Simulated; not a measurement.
# 1T-HfS2 bilayer (AA) in a perpendicular field, part 2 of 4

What dipole does a perpendicular field induce in the 1T-HfS2 bilayer (AA), and does the gap follow? A positive field points along +c.

Plane-wave DFT, RPBE-D3(BJ), built-in PAW (set soft_1); PAW set soft_1.

So far. Step 2 (Relaxing the slab): The lattice constant a goes from 3.640 to 3.432 Å.

### Step 3. Atoms held, field 0

A sawtooth potential applies the field, turning back in the middle of the vacuum. With the dipole correction the typed value is the field outside the slab. The induced dipole is small, so the SCF threshold is tight.

The cell differs from the one that the last finished run ended in (c 49.824 → 26.347 Å).

The input, input.yaml:

```yaml
crystal:
  lattice:
    - [3.4316636894, 0.0, 0.0]
    - [-1.7158318447, 2.9719079322, 0.0]
    - [0.0, 0.0, 26.3473469373]
  atoms:
    - { symbol: S, position: [0.6666666667, 0.3333333333, 0.3415903704] }
    - { symbol: Hf, position: [0.0, 0.0, 0.3986619572] }
    - { symbol: S, position: [0.3333333333, 0.6666666667, 0.4554911319] }
    - { symbol: S, position: [0.6666666667, 0.3333333333, 0.5445088681] }
    - { symbol: Hf, position: [0.0, 0.0, 0.6013380428] }
    - { symbol: S, position: [0.3333333333, 0.6666666667, 0.6584096296] }
kpoints:
  mp_grid: { grid: [18, 18, 1] }
  band_path:
    path: [[0, 0, 0], [0.5, 0, 0], [0.33333333, 0.33333333, 0], [0, 0, 0]]
    npoints: 16
hamiltonian:
  xc: rpbe
  dispersion: d3bj
  pseudopotentials: { kind: paw, paw: { folder: soft_1 } }
scf:
  occupations: { method: fermi_dirac, width: 0.05 }
  convergence: { dr2_threshold: 1.0e-10 }
efield:
  axis: 3
  dipole_correction: true
  ramp_position: 0.97
  ramp_width: 0.06
  amplitude: 0
output:
  dos: { projected: true, e_range: [-6, 5] }
  bader: true
  write_potential: true
  write_density: true
  volumetric_format: npy
  elf: true
```

On the command line:

```bash
$ dft run input.yaml --threads 4 --pin off --max-ram 6144MiB --backend cpu --events-out ev --progress --plain --runs-dir out
```

Numbers of over 12 decimals in the logs are rounded to 6 here.

Log:

```text
[...]
Crystal: 6 atoms, lattice volume = 268.706 Å³
Basis set: ecut = 420 eV, 5261 PW (Γ)
Bands: 46, of which v1, the nominal top of the filled ones, is band 38 counted from 1 (37 counted from 0)
Symmetry: 6 space group operations
k-points: 37 of 324 (time reversal used)
[...]
SCF iter   1: F=—  HF=-35112.005615 eV  |F-HF|=—  |Δ(HF+E_count)|=         —  Δρ=3.53e-2  dr2=4.63e0  ethr=3.10e-3  p=0.000 e·Å  D=1.04e-13 V/Å  ΔV_dip=-0.00 eV  dr2_dipole=4.10e-8  V_vac-E_F(+/−)=6.98/6.98 eV  ⟨swp⟩=10.8  Hψ=8626  notcnv=0  defer=13
efield: sawtooth ramp at fractional position 0.9700 (set: `efield.ramp_position`, or a place that a band, a saddle search or an elastic batch's reference lends), width 0.0600; the density the first Hamiltonian is built on has a dipole p = 0.000 e·Å; the dipole correction subtracts the counter field D = 1.04e-13 V/Å, which shifts the + side's vacuum level by -0.00 eV against the − side's; the planar-averaged density in the ramp window peaks in size at 6.0e-6 e/Å³
[...]
SCF iter   2: F=—  HF=-35110.766151 eV  |F-HF|=—  |Δ(HF+E_count)|=    1.24e0  Δρ=1.47e-2  dr2=6.88e-1  ethr=3.10e-3  p=0.000 e·Å  D=3.60e-5 V/Å  ΔV_dip=-0.00 eV  dr2_dipole=6.82e-8  V_vac-E_F(+/−)=6.48/6.48 eV  ⟨swp⟩=3.4  Hψ=3662  notcnv=0  defer=93
[...]
SCF iter  15: F=-35110.664122 eV  HF=-35110.664122 eV  |F-HF|=3.64e-11  |Δ(HF+E_count)|=  7.28e-12  Δρ=8.03e-8  dr2=2.57e-11  ethr=1.00e-12  p=0.000 e·Å  D=4.48e-8 V/Å  ΔV_dip=-0.00 eV  dr2_dipole=9.50e-14  V_vac-E_F(+/−)=5.58/5.58 eV  ⟨swp⟩=1.2  Hψ=4778  notcnv=0
SCF 1 converged in 15 iterations: F = -35110.664122 eV  dr2 = 2.57e-11
[...]
NSCF: frozen V_eff on 49 k-points
efield: sawtooth ramp at fractional position 0.9700 (kept from the solve that this one continues, or follows in the run), width 0.0600; the density the first Hamiltonian is built on has a dipole p = 0.000 e·Å; the dipole correction subtracts the counter field D = 4.48e-8 V/Å, which shifts the + side's vacuum level by -0.00 eV against the − side's; the planar-averaged density in the ramp window peaks in size at 6.1e-6 e/Å³
WARN: The output density's exchange-correlation potential varies sharply where the density is thin. Do not read a vacuum level from v_tot or v_xc, or from such a field of the output density. On a cell that repeats whose density bears no net charge and no dipole along the vacuum's axis use v_es (v_loc + v_h of the components); under efield.dipole_correction with no amplitude use v_es + v_field, which holds any externa [...]
SCF converged after 15 iterations
Free energy (F): -35110.664122 eV
[...]
Internal energy: -35110.663994 eV  (E = F + TS)
E sigma→0 (E₀):  -35110.664058 eV
Entropy (-TS):   -0.000128 eV (-0.021 meV/atom)
Fermi energy:    1.647152 eV
Dipole field:    D = -0.000000 V/Å  (p = -0.000000 e·Å, saw-weighted, corrected)
Work function:   Φ+ = 5.5832 eV   Φ− = 5.5832 eV
Levels:          The Fermi level and band energies are counted from a zero that moves with the ramp; work functions are not
[...]
--- Band table (eV; the first three rows and the last of 37) ---
  k-point 0: bands = [... 34 lower, 1.1730, 1.1730, 1.4230, 1.4230, 3.3256, 3.3256, 3.4002, 3.4002, ... 4 higher]
  k-point 1: bands = [... 34 lower, 1.0102, 1.0462, 1.1383, 1.3146, 3.3321, 3.4041, 3.4642, 3.5458, ... 4 higher]
  k-point 2: bands = [... 34 lower, 0.4772, 0.7664, 0.9787, 1.0600, 3.2232, 3.2809, 3.8138, 3.8721, ... 4 higher]
  k-point 36: bands = [... 34 lower, -1.1461, -0.8801, -0.8801, -0.6193, 4.4287, 4.5821, 4.6033, 4.6033, ... 4 higher]
--- Bader charges: 6 sites ---
  site symbol  charge [e]  shift [e]
     0      S     -1.0446     0.0004
     1     Hf      2.0787     0.0008
     2      S     -1.0341     0.0004
     3      S     -1.0341     0.0004
     4     Hf      2.0787     0.0008
     5      S     -1.0446     0.0004
  estimated error of the sums over rays = 9.0e-4 e
```

Run time: 38 s. Hardware: 4 threads of Arm Neoverse V1, shared host; peak memory 0.88 GiB.

This step gave:

* energy at zero smearing: -35110.6641 eV
* dipole along the normal: -4.65e-7 e·Å
* gap along the path: 0.4989 eV
* smallest direct gap along the path: 1.492 eV
* ionisation energy, upper face: 5.807 eV
* electron affinity, upper face: 5.308 eV
* gap, the smaller of path and mesh: 0.4989 eV

Running mean over a fixed 2.8 Å (it still follows the layers) of the planar mean; the ramp of the sawtooth is left out. The electron's electrostatic potential energy less the Fermi level by z:

z (Å), electron's electrostatic potential energy less the Fermi level (eV) and a bar from the least value:
```
      3.5       5.58 ##############################
      4.0       5.58 ##############################
      4.5       5.58 ##############################
      5.0       5.58 ##############################
      5.5       5.58 ##############################
      6.0       5.55 ##############################
      6.5       5.43 ##############################
      7.0       4.85 ############################
      7.5       3.09 #########################
      8.0       0.80 ####################
      8.5      -1.47 ###############
      9.0      -4.14 #########
      9.5      -6.76 ###
     10.0      -8.12 #
     10.5      -8.37 
     11.0      -8.21 
     11.5      -6.96 ###
     12.0      -4.59 ########
     12.5      -2.88 ############
     13.0      -2.62 ############
     13.5      -2.64 ############
     14.0      -3.22 ###########
     14.5      -5.33 #######
     15.0      -7.54 ##
     15.5      -8.31 
     16.0      -8.34 
     16.5      -7.90 #
     17.0      -6.02 #####
     17.5      -3.29 ###########
     18.0      -0.77 ################
     18.5       1.51 #####################
     19.0       3.73 ##########################
     19.5       5.14 #############################
     20.0       5.49 ##############################
     20.5       5.56 ##############################
     21.0       5.58 ##############################
     21.5       5.58 ##############################
     22.0       5.58 ##############################
     22.5       5.58 ##############################
     23.0       5.58 ##############################
```

The density of states has structure finer than the step of the table below, so its rows give means over 0.25 eV, whole bins alone (the curve runs from -6 to 2.27 eV). Peaks (eV: height): -4.650: 10.2, -3.930: 8.08, -3.300: 11.0, -3.240: 11.0, -3.080: 20.8, -2.940: 18.8, -1.510: 13.6.

The density of states by energy, zero at the Fermi level of the run, which the smearing sets inside the gap; means over each step:

energy (eV), density of states (states/eV a cell) and a bar:
```
    -5.75        2.3 #####
    -5.50        2.8 ######
    -5.25        4.8 ##########
    -5.00        2.4 #####
    -4.75        2.6 #####
    -4.50        5.7 ############
    -4.25        3.7 ########
    -4.00        4.5 ##########
    -3.75        3.6 ########
    -3.50        3.9 ########
    -3.25        7.4 ################
    -3.00       14.2 ##############################
    -2.75        5.1 ###########
    -2.50        5.5 ############
    -2.25        4.4 #########
    -2.00        4.8 ##########
    -1.75        5.1 ###########
    -1.50        6.0 #############
    -1.25        3.4 #######
    -1.00        2.0 ####
    -0.75        1.7 ####
    -0.50        0.7 #
    -0.25        0.1 
     0.00        0.0 
     0.25        0.2 
     0.50        1.4 ###
     0.75        1.7 ####
     1.00        1.9 ####
     1.25        2.2 #####
     1.50        2.8 ######
     1.75        3.5 #######
     2.00        2.1 ####
```

Projected DOS per atom over height of the atomic layer and energy from the Fermi level. Layers: S Hf S S Hf S from below.

Values in states/eV, 22 rows by 6 columns, each cell a mean:
```
0.16 0.87 0.14 0.14 0.87 0.16
0.19 1.25 0.17 0.17 1.25 0.19
0.16 0.81 0.15 0.15 0.81 0.16
0.13 0.65 0.13 0.13 0.65 0.13
0.11 0.52 0.11 0.11 0.52 0.11
0.01 0.06 0.01 0.01 0.06 0.01
0.02 0.00 0.02 0.02 0.00 0.02
0.23 0.04 0.20 0.20 0.04 0.23
0.43 0.10 0.41 0.41 0.10 0.43
0.87 0.23 0.87 0.87 0.23 0.87
1.23 0.32 1.11 1.11 0.32 1.23
1.07 0.31 0.94 0.94 0.31 1.07
1.09 0.49 0.94 0.94 0.49 1.09
1.39 1.02 1.22 1.22 1.02 1.39
1.57 1.37 1.77 1.77 1.37 1.57
0.87 0.56 0.61 0.61 0.56 0.87
1.08 0.46 0.44 0.44 0.46 1.08
0.90 0.57 0.55 0.55 0.57 0.90
0.74 0.50 0.82 0.82 0.50 0.74
0.21 0.48 1.05 1.05 0.48 0.21
0.27 0.49 0.80 0.80 0.49 0.27
0.18 0.30 0.38 0.38 0.30 0.18
```
Columns: height of the atomic layer (Å) from 9 to 17.3 (not evenly spaced); rows upwards: energy from the Fermi level (eV) from -5.96 to 2.23.

The electronic bands at the labelled points (eV, zero at the Fermi level of the run, which the smearing sets inside the gap):

```
  point  band 35  band 36  band 37  band 38  band 39  band 40  band 41  band 42
      Γ    -0.47    -0.47    -0.22    -0.22     1.68     1.68     1.75     1.75
halfway    -1.65    -1.50    -1.17    -0.98     0.94     0.99     3.02     3.12
      M    -2.52    -1.63    -1.50    -1.22     0.27     0.39     4.41     4.44
halfway    -2.91    -2.41    -2.19    -1.82     1.30     1.60     3.83     3.96
      K    -2.79    -2.53    -2.53    -2.27     2.78     2.94     2.96     2.96
halfway    -2.24    -2.23    -1.44    -1.20     1.74     1.91     2.04     2.35
      Γ    -0.47    -0.47    -0.22    -0.22     1.68     1.68     1.75     1.75
```

ELF in the ca plane at fractional y = 0.000, with atoms of Hf within 0.2 Å of it. It is the smooth field of the valence electrons, not physical close to the nuclei.

Ten even steps from '0' (0.00) to '9' (0.85), each cell a mean:
```
00000000000000000001104999820100001116999611
00000000000000000123422577413420013323686323
00000000000000001357873222257751147863121268
00000000000000013689997412589972168986313689
00000000000000013689998523689973169997424799
00000000000000002578986211378862158985111489
00000000000000000245652344235641025642354236
00000000000000000011213899621210001214898512
00000000000000000000005999820000000016999710
```
Columns run along c (16.0 Å, from fractional 0.07 to 0.67 of the cell), rows up along a (3.4 Å). Atoms in or near the plane, at fractional coordinates: Hf at (0.40, 0.00), Hf at (0.60, 0.00).

Electrostatic potential energy in the ca plane at fractional y = 0.000, with atoms of Hf within 0.2 Å of it. With pseudopotentials it is smooth inside the atoms' cores, unlike the true potential.

Ten even steps from '0' (-31 eV) to '9' (7 eV), each cell a mean:
```
99999999999999999999872011047999999861020158
99999999999999999999875100368999999874101478
99999999999999999999887655678899998887555788
99999999999999999998778888887789988788888887
99999999999999999998778888887789987778888887
99999999999999999998888777788889998887777788
99999999999999999999886422578899999876323578
99999999999999999999873000158999999862000268
99999999999999999999862032047999999850131058
```
Columns run along c (16.0 Å, from fractional 0.07 to 0.67 of the cell; values clipped at the 3rd and 97th percentile), rows up along a (3.4 Å). Atoms in or near the plane, at fractional coordinates: Hf at (0.40, 0.00), Hf at (0.60, 0.00).

Valence density in the ca plane at fractional y = 0.000, with atoms of Hf within 0.2 Å of it. It is the smooth field of the valence electrons, not physical close to the nuclei.

Ten steps, logarithmic in the rise over the least value, from '0' (0 e/Å³) to '9' (49 e/Å³), each cell a mean:
```
00000000000000000000002688510000000013797410
00000000000000000000001344210000000001353200
00000000000000000000111111111000000111111111
00000000000000000001111000011100001111000111
00000000000000000001111000011110001111000111
00000000000000000000111000011100001111000111
00000000000000000000001122110000000011222110
00000000000000000000002576310000000012576310
00000000000000000000002799510000000014898410
```
Columns run along c (16.0 Å, from fractional 0.07 to 0.67 of the cell), rows up along a (3.4 Å). Atoms in or near the plane, at fractional coordinates: Hf at (0.40, 0.00), Hf at (0.60, 0.00).

The gap is 0.50 eV, with the valence edge 5.81 eV and the conduction edge 5.31 eV under the upper vacuum level. Spin-orbit coupling, left out in this run, matters for the bands of elements this heavy.

### Step 4. Single point, field 0.03 V/Å

input.yaml: that of step 3 with these lines changed.

```diff
@@ -29,6 +29,4 @@
   ramp_width: 0.06
-  amplitude: 0
+  amplitude: 0.03
 output:
-  dos: { projected: true, e_range: [-6, 5] }
-  bader: true
   write_potential: true
@@ -36,2 +34 @@
   volumetric_format: npy
-  elf: true
```

Log:

```text
[...]
Crystal: 6 atoms, lattice volume = 268.706 Å³
Basis set: ecut = 420 eV, 5261 PW (Γ)
Bands: 46, of which v1, the nominal top of the filled ones, is band 38 counted from 1 (37 counted from 0)
Symmetry: 6 space group operations
k-points: 37 of 324 (time reversal used)
[...]
k-point 0: bands = [... 34 lower, 1.1727, 1.1727, 1.4232, 1.4232, 3.3247, 3.3247, 3.4010, 3.4010, ... 4 higher]
  k-point 1: bands = [... 34 lower, 1.0099, 1.0459, 1.1386, 1.3148, 3.3312, 3.4050, 3.4634, 3.5465, ... 4 higher]
  k-point 2: bands = [... 34 lower, 0.4773, 0.7661, 0.9787, 1.0602, 3.2220, 3.2819, 3.8127, 3.8731, ... 4 higher]
  k-point 36: bands = [... 34 lower, -1.1400, -0.8820, -0.8778, -0.6192, 4.4283, 4.5825, 4.6010, 4.6052, ... 4 higher]
[key lines of the parts left out:]
SCF converged after 15 iterations
Free energy (F): -35110.664368 eV
Fermi energy:    1.647039 eV
Dipole field:    D = 0.011055 V/Å  (p = 0.016417 e·Å, saw-weighted, corrected)
```

The job ended after 25 s (4 threads; peak memory 0.84 GiB; 99 s of CPU time).

The dipole is 0.0164 e·Å, and the gap 0.498 eV.

### Step 5. Atoms held, field -0.03 V/Å

input.yaml: that of step 4 with these lines changed.

```diff
@@ -29,3 +29,3 @@
   ramp_width: 0.06
-  amplitude: 0.03
+  amplitude: -0.03
 output:
```

Log:

```text
[...]
Crystal: 6 atoms, lattice volume = 268.706 Å³
Basis set: ecut = 420 eV, 5261 PW (Γ)
Bands: 46, of which v1, the nominal top of the filled ones, is band 38 counted from 1 (37 counted from 0)
Symmetry: 6 space group operations
k-points: 37 of 324 (time reversal used)
[...]
k-point 0: bands = [... 34 lower, 1.1727, 1.1727, 1.4232, 1.4232, 3.3247, 3.3247, 3.4010, 3.4010, ... 4 higher]
  k-point 1: bands = [... 34 lower, 1.0099, 1.0459, 1.1386, 1.3148, 3.3312, 3.4050, 3.4634, 3.5465, ... 4 higher]
  k-point 2: bands = [... 34 lower, 0.4773, 0.7661, 0.9787, 1.0602, 3.2220, 3.2819, 3.8127, 3.8731, ... 4 higher]
  k-point 36: bands = [... 34 lower, -1.1400, -0.8820, -0.8778, -0.6192, 4.4283, 4.5825, 4.6010, 4.6052, ... 4 higher]
[key lines of the parts left out:]
SCF converged after 15 iterations
Free energy (F): -35110.664368 eV
Fermi energy:    1.647040 eV
Dipole field:    D = -0.011054 V/Å  (p = -0.016415 e·Å, saw-weighted, corrected)
```

Run time: 26 s. Hardware: 4 threads; peak memory 0.84 GiB; 1.7 min of CPU time.

The dipole is -0.0164 e·Å, and the gap 0.498 eV.

### Step 6. Atoms held, field 0.15 V/Å

input.yaml: that of step 5 with these lines changed.

```diff
@@ -27,5 +27,5 @@
   dipole_correction: true
-  ramp_position: 0.97
-  ramp_width: 0.06
-  amplitude: -0.03
+  ramp_position: 0.9526
+  ramp_width: 0.0949
+  amplitude: 0.15
 output:
```

Log:

```text
[...]
Crystal: 6 atoms, lattice volume = 268.706 Å³
Basis set: ecut = 420 eV, 5261 PW (Γ)
Bands: 46, of which v1, the nominal top of the filled ones, is band 38 counted from 1 (37 counted from 0)
Symmetry: 6 space group operations
k-points: 37 of 324 (time reversal used)
[...]
k-point 0: bands = [... 34 lower, 1.1655, 1.1655, 1.4289, 1.4289, 3.3075, 3.3075, 3.4167, 3.4167, ... 4 higher]
  k-point 1: bands = [... 34 lower, 1.0038, 1.0391, 1.1458, 1.3201, 3.3138, 3.4206, 3.4472, 3.5613, ... 4 higher]
  k-point 2: bands = [... 34 lower, 0.4802, 0.7599, 0.9795, 1.0649, 3.2018, 3.3005, 3.7926, 3.8917, ... 4 higher]
  k-point 36: bands = [... 34 lower, -1.1207, -0.8869, -0.8649, -0.6176, 4.4181, 4.5889, 4.5911, 4.6095, ... 4 higher]
[key lines of the parts left out:]
SCF converged after 16 iterations
Free energy (F): -35110.670278 eV
Fermi energy:    1.644378 eV
Dipole field:    D = 0.055270 V/Å  (p = 0.082074 e·Å, saw-weighted, corrected)
```

The job ended after 27 s (4 threads; peak memory 0.84 GiB).

The dipole is 0.0821 e·Å, and the gap 0.480 eV.

### Step 7. Single point, field 0.25 V/Å

input.yaml: that of step 6 with these lines changed.

```diff
@@ -29,3 +29,3 @@
   ramp_width: 0.0949
-  amplitude: 0.15
+  amplitude: 0.25
 output:
```

Log:

```text
[...]
Crystal: 6 atoms, lattice volume = 268.706 Å³
Basis set: ecut = 420 eV, 5261 PW (Γ)
Bands: 46, of which v1, the nominal top of the filled ones, is band 38 counted from 1 (37 counted from 0)
Symmetry: 6 space group operations
k-points: 37 of 324 (time reversal used)
[...]
k-point 0: bands = [... 34 lower, 1.1531, 1.1531, 1.4386, 1.4386, 3.2848, 3.2848, 3.4370, 3.4370, ... 4 higher]
  k-point 1: bands = [... 34 lower, 0.9943, 1.0274, 1.1576, 1.3292, 3.2909, 3.4251, 3.4403, 3.5810, ... 4 higher]
  k-point 2: bands = [... 34 lower, 0.4855, 0.7490, 0.9810, 1.0732, 3.1772, 3.3222, 3.7682, 3.9136, ... 4 higher]
  k-point 36: bands = [... 34 lower, -1.1105, -0.8878, -0.8495, -0.6147, 4.4019, 4.5754, 4.6049, 4.6089, ... 4 higher]
[key lines of the parts left out:]
SCF converged after 16 iterations
Free energy (F): -35110.681222 eV
Fermi energy:    1.640453 eV
Dipole field:    D = 0.092143 V/Å  (p = 0.136829 e·Å, saw-weighted, corrected)
```

It took 28 s on 4 threads; peak memory 0.84 GiB.

The dipole is 0.137 e·Å, and the gap 0.452 eV.

### Step 8. Single point, field -0.25 V/Å

input.yaml: that of step 7 with these lines changed.

```diff
@@ -29,4 +29,6 @@
   ramp_width: 0.0949
-  amplitude: 0.25
+  amplitude: -0.25
 output:
+  dos: { projected: true, e_range: [-6, 5] }
+  bader: true
   write_potential: true
@@ -34 +36,2 @@
   volumetric_format: npy
+  elf: true
```

Log:

```text
[...]
Crystal: 6 atoms, lattice volume = 268.706 Å³
Basis set: ecut = 420 eV, 5261 PW (Γ)
Bands: 46, of which v1, the nominal top of the filled ones, is band 38 counted from 1 (37 counted from 0)
Symmetry: 6 space group operations
k-points: 37 of 324 (time reversal used)
[...]
k-point 36: bands = [... 34 lower, -1.1101, -0.8874, -0.8491, -0.6143, 4.4023, 4.5758, 4.6053, 4.6093, ... 4 higher]
--- Bader charges: 6 sites ---
  site symbol  charge [e]  shift [e]
     0      S     -1.0337     0.0004
     1     Hf      2.0792     0.0008
     2      S     -1.0379     0.0004
     3      S     -1.0301     0.0004
     4     Hf      2.0779     0.0008
     5      S     -1.0554     0.0004
  estimated error of the sums over rays = 9.4e-4 e
[key lines of the parts left out:]
SCF converged after 16 iterations
Free energy (F): -35110.681223 eV
Fermi energy:    1.640868 eV
Dipole field:    D = -0.092142 V/Å  (p = -0.136828 e·Å, saw-weighted, corrected)
```

Elapsed: 40 s, on 4 threads; peak memory 0.85 GiB.

The dipole is -0.137 e·Å, and the gap 0.452 eV.

(Continued in part 3 of 4.)

[Logs are printed without paths, hosts, clocks, repeated set-up lines and the standing remarks that a program may print on its own settings, such as how far it seeks lower states.]

[Hosts, paths, dates, database ids (printed as entryN), source tags and the programs' standing remarks are cut or masked in the printed files.]

[Maps of the electrostatic potential energy from the program leave out the sawtooth potential of an applied field or a dipole correction, so their vacuum need not be flat; planar profiles and work functions include it.]

[The density of states shown here was stored with 400 of the rows of the run's finer table, so its peaks can read low, often by over a quarter, or be missed, and its means over a window can be off by a tenth or more.]
